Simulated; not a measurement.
# Calculated records

### Simulated STM of Pb(110) with every second atom of each close-packed row removed

The cell holds 9 atoms: 9 Pb. Its edges and angles: a = 4.950 Å, b = 7.000 Å, c = 24.000 Å, α = 90.0°, β = 90.0°, γ = 90.0°. Vacuum lies along c.

```
Pb
1.0
     4.95000    0.00000    0.00000
     0.00000    7.00036    0.00000
     0.00000    0.00000   24.00036
Pb
9
Direct
  0.00000 0.00000 0.35416
  0.00000 0.50000 0.35416
  0.50000 0.25000 0.42708
  0.50000 0.75000 0.42708
  0.00000 0.00000 0.49992
  0.00000 0.50000 0.50004
  0.50000 0.24711 0.57483
  0.50000 0.75289 0.57483
  0.00000 0.00000 0.63537
```

```yaml
method: plane-wave DFT, PBE, built-in PAW; Tersoff-Hamann images (and 2 further levels or steps)
program: unnamed code
settings_of_one_run: cutoff 420 eV, 12×10×1 k-mesh, Fermi-Dirac occupations, smearing width 0.05 eV, surface Pb(110) with every second atom of each close-packed row removed, biases (-0.3, -1, -2, 0.3, 1, 2) V, heights (2.5, 4) Å
cost: 4 runs, 1.8 min in all on 4 threads of AMD EPYC 9R45, shared host (the runs of this entry)
notes: The program’s warnings: xc potential rough in thin density. The in-plane cell was held at the value typed in, not relaxed. Spin-orbit coupling is left out, which matters for the bands of elements this heavy.
work_function: 3.70 eV
filled_states_sample_bias_minus_0p3_v_setpoint_the_mean_density_at_4_a: corrugation 0.90 Å, highest over Pb
filled_states_sample_bias_minus_1_v_setpoint_the_mean_density_at_4_a: corrugation 1.1 Å, highest over Pb
filled_states_sample_bias_minus_2_v_setpoint_the_mean_density_at_4_a: corrugation 1.1 Å, highest over Pb
empty_states_sample_bias_plus_0p3_v_setpoint_the_mean_density_at_4_a: corrugation 0.89 Å, highest over Pb
empty_states_sample_bias_plus_1_v_setpoint_the_mean_density_at_4_a: corrugation 1.1 Å, highest over Pb
empty_states_sample_bias_plus_2_v_setpoint_the_mean_density_at_4_a: corrugation 1.4 Å, highest over Pb
```

The bright spots lie over Pb in the filled states and over Pb in the empty states, with corrugations from 0.89 to 1.4 Å. Between 3 and 5 Å the density falls as exp(−2κz) with κ from 0.83 to 1.14 Å⁻¹, so the current drops by a factor of 5.3 to 9.8 per ångström.

[Logs are printed without paths, hosts, clocks, repeated set-up lines and the standing remarks that a program may print on its own settings, such as how far it seeks lower states.]

[Hosts, paths, dates, database ids (printed as entryN), source tags and the programs' standing remarks are cut or masked in the printed files.]
